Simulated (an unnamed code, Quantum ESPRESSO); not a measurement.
# Gate doping of 1T-ZrSeTe, 1 layer, part 3 of 7

Aim: where the induced charge goes and how the bands change when 1T-ZrSeTe, 1 layer is doped by a gate.

Quantum ESPRESSO 7.5; plane-wave DFT, PBE, GBRV ultrasoft pseudopotentials; geometry by the unnamed code with PAW datasets.

So far. Step 3 (Self-consistent run: neutral sheet, no gate): The run needed 17 iterations to bring the estimated error under 1e-07 Ry.

### Step 6. Bands along a path: neutral sheet, no gate

The density is frozen and the levels are solved along a path.

File g0.bands.in:

```
&control
  prefix = 'g0.bands'
  outdir = './out'
  pseudo_dir = './pseudo'
  calculation = 'bands'
  tefield = .true.
  dipfield = .true.
/
&system
  ibrav = 0
  nat = 3
  ntyp = 3
  ecutwfc = 40
  ecutrho = 200
  occupations = 'smearing'
  smearing = 'fd'
  degauss = 0.004
  edir = 3
  emaxpos = 0.214368
  eopreg = 0.01
  eamp = 0.0
  nbnd = 18
/
&electrons
  conv_thr = 1e-07
  mixing_beta = 0.4
  electron_maxstep = 120
  mixing_mode = 'local-TF'
/
ATOMIC_SPECIES
  Te  127.6000  te_pbe_v1.uspp.F.UPF
  Zr  91.2240  zr_pbe_v1.uspp.F.UPF
  Se  78.9710  se_pbe_v1.uspp.F.UPF
CELL_PARAMETERS angstrom
  3.88877605562640 0.00000000000000 0.00000000000000
  -1.94438802781320 3.36777885380111 0.00000000000000
  0.00000000000000 0.00000000000000 25.62198496700000
ATOMIC_POSITIONS crystal
  Te  0.666666666667 0.333333333333 0.433514181138
  Zr  0.000000000000 -0.000000000000 0.507152289403
  Se  0.333333333333 0.666666666667 0.564929287259
K_POINTS crystal_b
4
  0.0000000000 0.0000000000 0.0000000000 14
  0.5000000000 0.0000000000 0.0000000000 14
  0.3333333333 0.3333333333 0.0000000000 14
  0.0000000000 0.0000000000 0.0000000000 1
```

On the command line:

```bash
$ cp -r out/g0.save out/g0.bands.save
$ cp out/g0.xml out/g0.bands.xml
$ OMP_NUM_THREADS=1 mpirun -n 4 pw.x -nk 4 -in g0.bands.in > g0.bands.out
```

The program printed:

```text
[banner, memory and clock lines left out]
Program PWSCF v.7.5 starts

          URL

     Presently no symmetry can be used with electric field

     Atomic positions and unit cell read from directory:
     ./out/g0.bands.save/

     G-vector sticks info

     bravais-lattice index     =            0
     lattice parameter (alat)  =       7.3487  a.u.
     unit-cell volume          =    2264.4664 (a.u.)^3
     number of atoms/cell      =            3
     number of atomic types    =            3
     number of electrons       =        24.00
     number of Kohn-Sham states=           18
     kinetic-energy cutoff     =      40.0000  Ry
     charge density cutoff     =     200.0000  Ry
     Exchange-correlation= SLA  PW   PBE  PBE
                           (   1   4   3   4   0   0   0)

     celldm(1)=   7.348722  celldm(2)=   0.000000  celldm(3)=   0.000000
     celldm(4)=   0.000000  celldm(5)=   0.000000  celldm(6)=   0.000000

     crystal axes: (cart. coord. in units of alat)
               a(1) = (   1.000000   0.000000   0.000000 )
               a(2) = (  -0.500000   0.866025   0.000000 )
               a(3) = (   0.000000   0.000000   6.588702 )

     reciprocal axes: (cart. coord. in units 2 pi/alat)
               b(1) = (  1.000000  0.577350 -0.000000 )
               b(2) = (  0.000000  1.154701  0.000000 )
               b(3) = (  0.000000 -0.000000  0.151775 )

     PseudoPot. # 1 for Te read from file:
     ./pseudo/te_pbe_v1.uspp.F.UPF
     Pseudo is Ultrasoft + core correction, Zval =  6.0
     Generated by new atomic code, or converted to UPF format
     Using radial grid of  891 points,  5 beta functions with:
                l(1) =   0
                l(2) =   0
                l(3) =   1
                l(4) =   1
                l(5) =   2
     Q(r) pseudized with  6 coefficients,  rinner =    1.800   1.800   1.800
                                                       1.800   1.800

     PseudoPot. # 2 for Zr read from file:
     ./pseudo/zr_pbe_v1.uspp.F.UPF
     Pseudo is Ultrasoft + core correction, Zval = 12.0
     Generated by new atomic code, or converted to UPF format
     Using radial grid of  887 points,  6 beta functions with:
                l(1) =   0
                l(2) =   0
                l(3) =   1
                l(4) =   1
                l(5) =   2
                l(6) =   2
     Q(r) pseudized with  6 coefficients,  rinner =    1.200   1.200   1.200
                                                       1.200   1.200

     PseudoPot. # 3 for Se read from file:
     ./pseudo/se_pbe_v1.uspp.F.UPF
     Pseudo is Ultrasoft + core correction, Zval =  6.0
     Generated by new atomic code, or converted to UPF format
     Using radial grid of  877 points,  6 beta functions with:
                l(1) =   0
                l(2) =   0
                l(3) =   1
                l(4) =   1
                l(5) =   2
                l(6) =   2
     Q(r) pseudized with  8 coefficients,  rinner =    1.300   1.300   1.300
                                                       1.300   1.300

     atomic species   valence    mass     pseudopotential
     Te                6.00   127.60000     Te( 1.00)
     Zr               12.00    91.22400     Zr( 1.00)
     Se                6.00    78.97100     Se( 1.00)

     No symmetry found

   Cartesian axes

     site n.     atom                  positions (alat units)
         1        Te     tau(   1) = (   0.5000000   0.2886751   2.8562956  )
         2        Zr     tau(   2) = (   0.0000000   0.0000000   3.3414751  )
         3        Se     tau(   3) = (  -0.0000000   0.5773503   3.7221505  )

     number of k points=    43  Fermi-Dirac smearing, width (Ry)=  0.0040
                       cart. coord. in units 2pi/alat
        k(    1) = (   0.0000000   0.0000000   0.0000000), wk =   0.0465116
        k(    2) = (   0.0357143   0.0206197   0.0000000), wk =   0.0465116
        k(    3) = (   0.0714286   0.0412393   0.0000000), wk =   0.0465116
        k(    4) = (   0.1071429   0.0618590   0.0000000), wk =   0.0465116
        k(    5) = (   0.1428571   0.0824786   0.0000000), wk =   0.0465116
        k(    6) = (   0.1785714   0.1030983   0.0000000), wk =   0.0465116
        k(    7) = (   0.2142857   0.1237179   0.0000000), wk =   0.0465116
        k(    8) = (   0.2500000   0.1443376   0.0000000), wk =   0.0465116
        k(    9) = (   0.2857143   0.1649572   0.0000000), wk =   0.0465116
        k(   10) = (   0.3214286   0.1855769   0.0000000), wk =   0.0465116
        k(   11) = (   0.3571429   0.2061965   0.0000000), wk =   0.0465116
        k(   12) = (   0.3928571   0.2268162   0.0000000), wk =   0.0465116
        k(   13) = (   0.4285714   0.2474358   0.0000000), wk =   0.0465116
        k(   14) = (   0.4642857   0.2680555   0.0000000), wk =   0.0465116
        k(   15) = (   0.5000000   0.2886751   0.0000000), wk =   0.0465116
        k(   16) = (   0.4880952   0.3092948   0.0000000), wk =   0.0465116
        k(   17) = (   0.4761905   0.3299144   0.0000000), wk =   0.0465116
        k(   18) = (   0.4642857   0.3505341   0.0000000), wk =   0.0465116
        k(   19) = (   0.4523810   0.3711537   0.0000000), wk =   0.0465116
        k(   20) = (   0.4404762   0.3917734   0.0000000), wk =   0.0465116
        k(   21) = (   0.4285714   0.4123930   0.0000000), wk =   0.0465116
        k(   22) = (   0.4166667   0.4330127   0.0000000), wk =   0.0465116
        k(   23) = (   0.4047619   0.4536324   0.0000000), wk =   0.0465116
        k(   24) = (   0.3928571   0.4742520   0.0000000), wk =   0.0465116
        k(   25) = (   0.3809524   0.4948717   0.0000000), wk =   0.0465116
        k(   26) = (   0.3690476   0.5154913   0.0000000), wk =   0.0465116
        k(   27) = (   0.3571429   0.5361110   0.0000000), wk =   0.0465116
        k(   28) = (   0.3452381   0.5567306   0.0000000), wk =   0.0465116
        k(   29) = (   0.3333333   0.5773503   0.0000000), wk =   0.0465116
        k(   30) = (   0.3095238   0.5361110   0.0000000), wk =   0.0465116
        k(   31) = (   0.2857143   0.4948717   0.0000000), wk =   0.0465116
        k(   32) = (   0.2619048   0.4536324   0.0000000), wk =   0.0465116
        k(   33) = (   0.2380952   0.4123930   0.0000000), wk =   0.0465116
        k(   34) = (   0.2142857   0.3711537   0.0000000), wk =   0.0465116
        k(   35) = (   0.1904762   0.3299144   0.0000000), wk =   0.0465116
        k(   36) = (   0.1666667   0.2886751   0.0000000), wk =   0.0465116
        k(   37) = (   0.1428571   0.2474358   0.0000000), wk =   0.0465116
        k(   38) = (   0.1190476   0.2061965   0.0000000), wk =   0.0465116
[...]
2.0658   3.4773

          k = 0.3214 0.1856 0.0000 (  9681 PWs)   bands (ev):

   -51.5434 -29.6086 -29.5419 -29.5314 -14.4858 -12.3688  -5.8217  -5.2002
    -4.7300  -4.4356  -3.2070  -2.7006  -1.5108   0.1654   0.2776   1.7886
     2.1156   3.4053

          k = 0.3571 0.2062 0.0000 (  9671 PWs)   bands (ev):

   -51.5426 -29.6214 -29.5389 -29.5343 -14.4385 -12.2731  -6.0045  -5.2651
    -4.6837  -4.4539  -3.3551  -2.7273  -1.5735   0.2113   0.3757   2.0157
     2.1644   3.2193

          k = 0.3929 0.2268 0.0000 (  9643 PWs)   bands (ev):

   -51.5420 -29.6320 -29.5367 -29.5365 -14.3999 -12.1863  -6.1939  -5.3095
    -4.6111  -4.4739  -3.4735  -2.7403  -1.6205   0.2497   0.4686   2.2011
     2.2054   3.0752

          k = 0.4286 0.2474 0.0000 (  9654 PWs)   bands (ev):

   -51.5414 -29.6399 -29.5385 -29.5346 -14.3714 -12.1162  -6.3538  -5.3202
    -4.5725  -4.4916  -3.5421  -2.7453  -1.6538   0.2804   0.5445   2.2352
     2.2874   3.0509

          k = 0.4643 0.2681 0.0000 (  9630 PWs)   bands (ev):

   -51.5411 -29.6449 -29.5396 -29.5335 -14.3540 -12.0704  -6.4588  -5.3143
    -4.5682  -4.5036  -3.5667  -2.7466  -1.6741   0.3006   0.5935   2.2529
     2.2912   3.0759

          k = 0.5000 0.2887 0.0000 (  9656 PWs)   bands (ev):

   -51.5410 -29.6466 -29.5399 -29.5331 -14.3482 -12.0545  -6.4953  -5.3097
    -4.5719  -4.5078  -3.5707  -2.7467  -1.6810   0.3078   0.6102   2.2586
     2.2838   3.0603

          k = 0.4881 0.3093 0.0000 (  9636 PWs)   bands (ev):

   -51.5410 -29.6463 -29.5404 -29.5330 -14.3474 -12.0532  -6.4895  -5.3111
    -4.5713  -4.5091  -3.5701  -2.7922  -1.6457   0.3064   0.6046   2.2128
     2.2941   3.1094

          k = 0.4762 0.3299 0.0000 (  9628 PWs)   bands (ev):

   -51.5410 -29.6456 -29.5419 -29.5329 -14.3451 -12.0495  -6.4724  -5.3156
    -4.5715  -4.5106  -3.5691  -2.9125  -1.5553   0.3027   0.5878   2.1102
     2.3134   3.2280

          k = 0.4643 0.3505 0.0000 (  9642 PWs)   bands (ev):

   -51.5409 -29.6443 -29.5443 -29.5327 -14.3415 -12.0435  -6.4439  -5.3231
    -4.5775  -4.5063  -3.5701  -3.0775  -1.4369   0.2976   0.5602   1.9863
     2.3404   3.3385

          k = 0.4524 0.3712 0.0000 (  9636 PWs)   bands (ev):

   -51.5409 -29.6426 -29.5475 -29.5324 -14.3366 -12.0353  -6.4045  -5.3339
    -4.5919  -4.4923  -3.5773  -3.2631  -1.3093   0.2918   0.5226   1.8626
     2.3720   3.4235

          k = 0.4405 0.3918 0.0000 (  9628 PWs)   bands (ev):

   -51.5408 -29.6404 -29.5516 -29.5321 -14.3307 -12.0252  -6.3544  -5.3478
    -4.6134  -4.4700  -3.6018  -3.4456  -1.1817   0.2853   0.4768   1.7505
     2.4035   3.5154

          k = 0.4286 0.4124 0.0000 (  9632 PWs)   bands (ev):

   -51.5407 -29.6378 -29.5563 -29.5318 -14.3240 -12.0134  -6.2942  -5.3644
    -4.6420  -4.4413  -3.6979  -3.5612  -1.0579   0.2755   0.4257   1.6567
     2.4303   3.6128

          k = 0.4167 0.4330 0.0000 (  9648 PWs)   bands (ev):

   -51.5405 -29.6348 -29.5616 -29.5314 -14.3168 -12.0005  -6.2245  -5.3832
    -4.6815  -4.4078  -3.8573  -3.6079  -0.9387   0.2565   0.3749   1.5860
     2.4480   3.7095

          k = 0.4048 0.4536 0.0000 (  9636 PWs)   bands (ev):

   -51.5404 -29.6314 -29.5673 -29.5310 -14.3095 -11.9869  -6.1462  -5.4032
    -4.7391  -4.3706  -4.0017  -3.6512  -0.8235   0.2204   0.3315   1.5414
     2.4534   3.7983

          k = 0.3929 0.4743 0.0000 (  9642 PWs)   bands (ev):

   -51.5403 -29.6276 -29.5732 -29.5306 -14.3024 -11.9732  -6.0602  -5.4234
    -4.8222  -4.3310  -4.1090  -3.7007  -0.7116   0.1671   0.2956   1.5237
     2.4448   3.8721

          k = 0.3810 0.4949 0.0000 (  9654 PWs)   bands (ev):

   -51.5402 -29.6236 -29.5793 -29.5302 -14.2959 -11.9601  -5.9681  -5.4430
    -4.9301  -4.2903  -4.1750  -3.7559  -0.6031   0.1060   0.2597   1.5304
     2.4225   3.9259

          k = 0.3690 0.5155 0.0000 (  9646 PWs)   bands (ev):

   -51.5401 -29.6195 -29.5853 -29.5299 -14.2902 -11.9484  -5.8722  -5.4622
    -5.0508  -4.2508  -4.2072  -3.8136  -0.4999   0.0458   0.2200   1.5556
     2.3895   3.9593

          k = 0.3571 0.5361 0.0000 (  9626 PWs)   bands (ev):

   -51.5400 -29.6153 -29.5909 -29.5297 -14.2858 -11.9390  -5.7765  -5.4828
    -5.1663  -4.2228  -4.2099  -3.8682  -0.4080  -0.0052   0.1782   1.5897
     2.3524   3.9764

          k = 0.3452 0.5567 0.0000 (  9608 PWs)   bands (ev):

   -51.5400 -29.6116 -29.5956 -29.5295 -14.2830 -11.9326  -5.6903  -5.5098
    -5.2533  -4.2206  -4.1854  -3.9103  -0.3412  -0.0362   0.1403   1.6197
     2.3217   3.9828

          k = 0.3333 0.5774 0.0000 (  9612 PWs)   bands (ev):

   -51.5400 -29.6098 -29.5976 -29.5295 -14.2820 -11.9303  -5.6463  -5.5315
    -5.2855  -4.2188  -4.1755  -3.9268  -0.3179  -0.0419   0.1218   1.6321
     2.3094   3.9841

          k = 0.3095 0.5361 0.0000 (  9610 PWs)   bands (ev):

   -51.5401 -29.6144 -29.5916 -29.5297 -14.2865 -11.9411  -5.7493  -5.4874
    -5.1863  -4.2359  -4.1962  -3.8689  -0.3725  -0.0716   0.2079   1.5829
     2.3564   3.9856

          k = 0.2857 0.4949 0.0000 (  9635 PWs)   bands (ev):

   -51.5403 -29.6194 -29.5817 -29.5306 -14.3009 -11.9765  -5.8472  -5.4517
    -5.0137  -4.2631  -4.2220  -3.7428  -0.4719  -0.1184   0.3442   1.4861
     2.4389   4.0064

          k = 0.2619 0.4536 0.0000 (  9659 PWs)   bands (ev):

   -51.5407 -29.6211 -29.5716 -29.5321 -14.3262 -12.0384  -5.8724  -5.4168
    -4.8675  -4.3353  -4.1573  -3.5852  -0.5876  -0.1433   0.4363   1.4077
     2.4718   4.0696

          k = 0.2381 0.4124 0.0000 (  9667 PWs)   bands (ev):

   -51.5414 -29.6188 -29.5617 -29.5342 -14.3628 -12.1244  -5.8264  -5.3727
    -4.7671  -4.4378  -3.9984  -3.4096  -0.7055  -0.1637   0.4838   1.3537
     2.4205   4.1749

          k = 0.2143 0.3712 0.0000 (  9681 PWs)   bands (ev):

   -51.5422 -29.6124 -29.5526 -29.5368 -14.4102 -12.2284  -5.7339  -5.3039
    -4.7454  -4.4822  -3.7938  -3.2275  -0.8068  -0.2043   0.5121   1.3075
     2.2867   4.1814

          k = 0.1905 0.3299 0.0000 (  9671 PWs)   bands (ev):

   -51.5431 -29.6024 -29.5454 -29.5387 -14.4673 -12.3422  -5.6301  -5.2255
    -4.7977  -4.3991  -3.5745  -3.0525  -0.8730  -0.2671   0.5115   1.2884
     2.0873   3.9128

          k = 0.1667 0.2887 0.0000 (  9707 PWs)   bands (ev):

   -51.5442 -29.5895 -29.5457 -29.5345 -14.5320 -12.4571  -5.5337  -5.2548
    -4.7274  -4.2483  -3.3503  -2.9013  -0.8957  -0.3343   0.4487   1.3362
     1.8533   3.6217

          k = 0.1429 0.2474 0.0000 (  9701 PWs)   bands (ev):

   -51.5453 -29.5748 -29.5490 -29.5282 -14.6011 -12.5660  -5.4879  -5.3305
    -4.5809  -4.0105  -3.1244  -2.7855  -0.8842  -0.3865   0.3261   1.4443
     1.6359   3.3406

          k = 0.1190 0.2062 0.0000 (  9723 PWs)   bands (ev):

   -51.5464 -29.5608 -29.5511 -29.5225 -14.6707 -12.6633  -5.6086  -5.2377
    -4.4958  -3.6560  -2.9351  -2.6740  -0.8633  -0.4226   0.1733   1.4287
     1.6428   3.0761

          k = 0.0952 0.1650 0.0000 (  9697 PWs)   bands (ev):

   -51.5474 -29.5583 -29.5420 -29.5179 -14.7363 -12.7455  -5.7560  -5.0820
    -4.4723  -3.2448  -2.8656  -2.4650  -0.8536  -0.4776   0.0123   1.3868
     1.8054   2.8239

          k = 0.0714 0.1237 0.0000 (  9727 PWs)   bands (ev):

   -51.5482 -29.5609 -29.5291 -29.5143 -14.7931 -12.8105  -5.8835  -4.9039
    -4.4797  -3.0680  -2.6362  -2.1899  -0.8603  -0.5924  -0.1541   1.4902
     1.9594   2.5767

          k = 0.0476 0.0825 0.0000 (  9759 PWs)   bands (ev):

   -51.5489 -29.5631 -29.5187 -29.5118 -14.8371 -12.8573  -5.9798  -4.7240
    -4.4971  -3.1636  -2.1792  -1.9050  -0.8892  -0.7626  -0.3318   1.7130
     2.0789   2.3441

          k = 0.0238 0.0412 0.0000 (  9755 PWs)   bands (ev):

   -51.5493 -29.5646 -29.5120 -29.5102 -14.8648 -12.8855  -6.0396  -4.5774
    -4.5120  -3.2781  -1.7459  -1.6460  -0.9684  -0.9525  -0.4934   1.9547
     2.1504   2.1849

          k = 0.0000 0.0000 0.0000 (  9775 PWs)   bands (ev):

   -51.5495 -29.5651 -29.5097 -29.5097 -14.8743 -12.8949  -6.0598  -4.5177
    -4.5177  -3.3289  -1.5093  -1.5093  -1.0667  -1.0667  -0.5598   2.0212
     2.1801   2.1801

     XML data file, pseudopotentials, collected wavefunctions

[key lines of the parts left out:]
Dipole field         -0.0000 Ry au,
```

This step gave:

* valence top, on the run's zero: -1.509 eV
* conduction bottom, on the run's zero: -1.681 eV

Band numbers count within the set of bands kept for display. Electronic bands along the path, in eV, zero at the Fermi level; # counts the bands kept:

```tsv
point	#3	#4	#5	#6	#7	#8	#9	#10
Γ	-2.80	-1.61	0.21	0.21	0.65	0.65	1.16	3.74
halfway	-2.70	-2.60	-1.22	-0.86	0.39	1.76	1.83	3.10
M	-2.85	-2.79	-1.85	-1.03	0.04	2.03	2.33	3.98
halfway	-2.96	-2.69	-2.14	-1.89	0.78	1.98	2.10	3.31
K	-3.56	-2.50	-2.45	-2.21	1.40	1.68	1.84	3.35
halfway	-3.01	-2.53	-1.63	-1.18	0.83	1.39	2.17	3.06
Γ	-2.80	-1.61	0.21	0.21	0.65	0.65	1.16	3.74
```

By band count these two levels touch or overlap: there is no gap, and they are no band edges.

[end of part 3 of 7]

[Logs are printed without paths, hosts, clocks, repeated set-up lines and the standing remarks that a program may print on its own settings, such as how far it seeks lower states.]

[Hosts, paths, dates, database ids (printed as entryN), source tags and the programs' standing remarks are cut or masked in the printed files.]

[Maps of the electrostatic potential energy from the unnamed code leave out the sawtooth potential of an applied field or a dipole correction, so their vacuum need not be flat; planar profiles and work functions include it.]
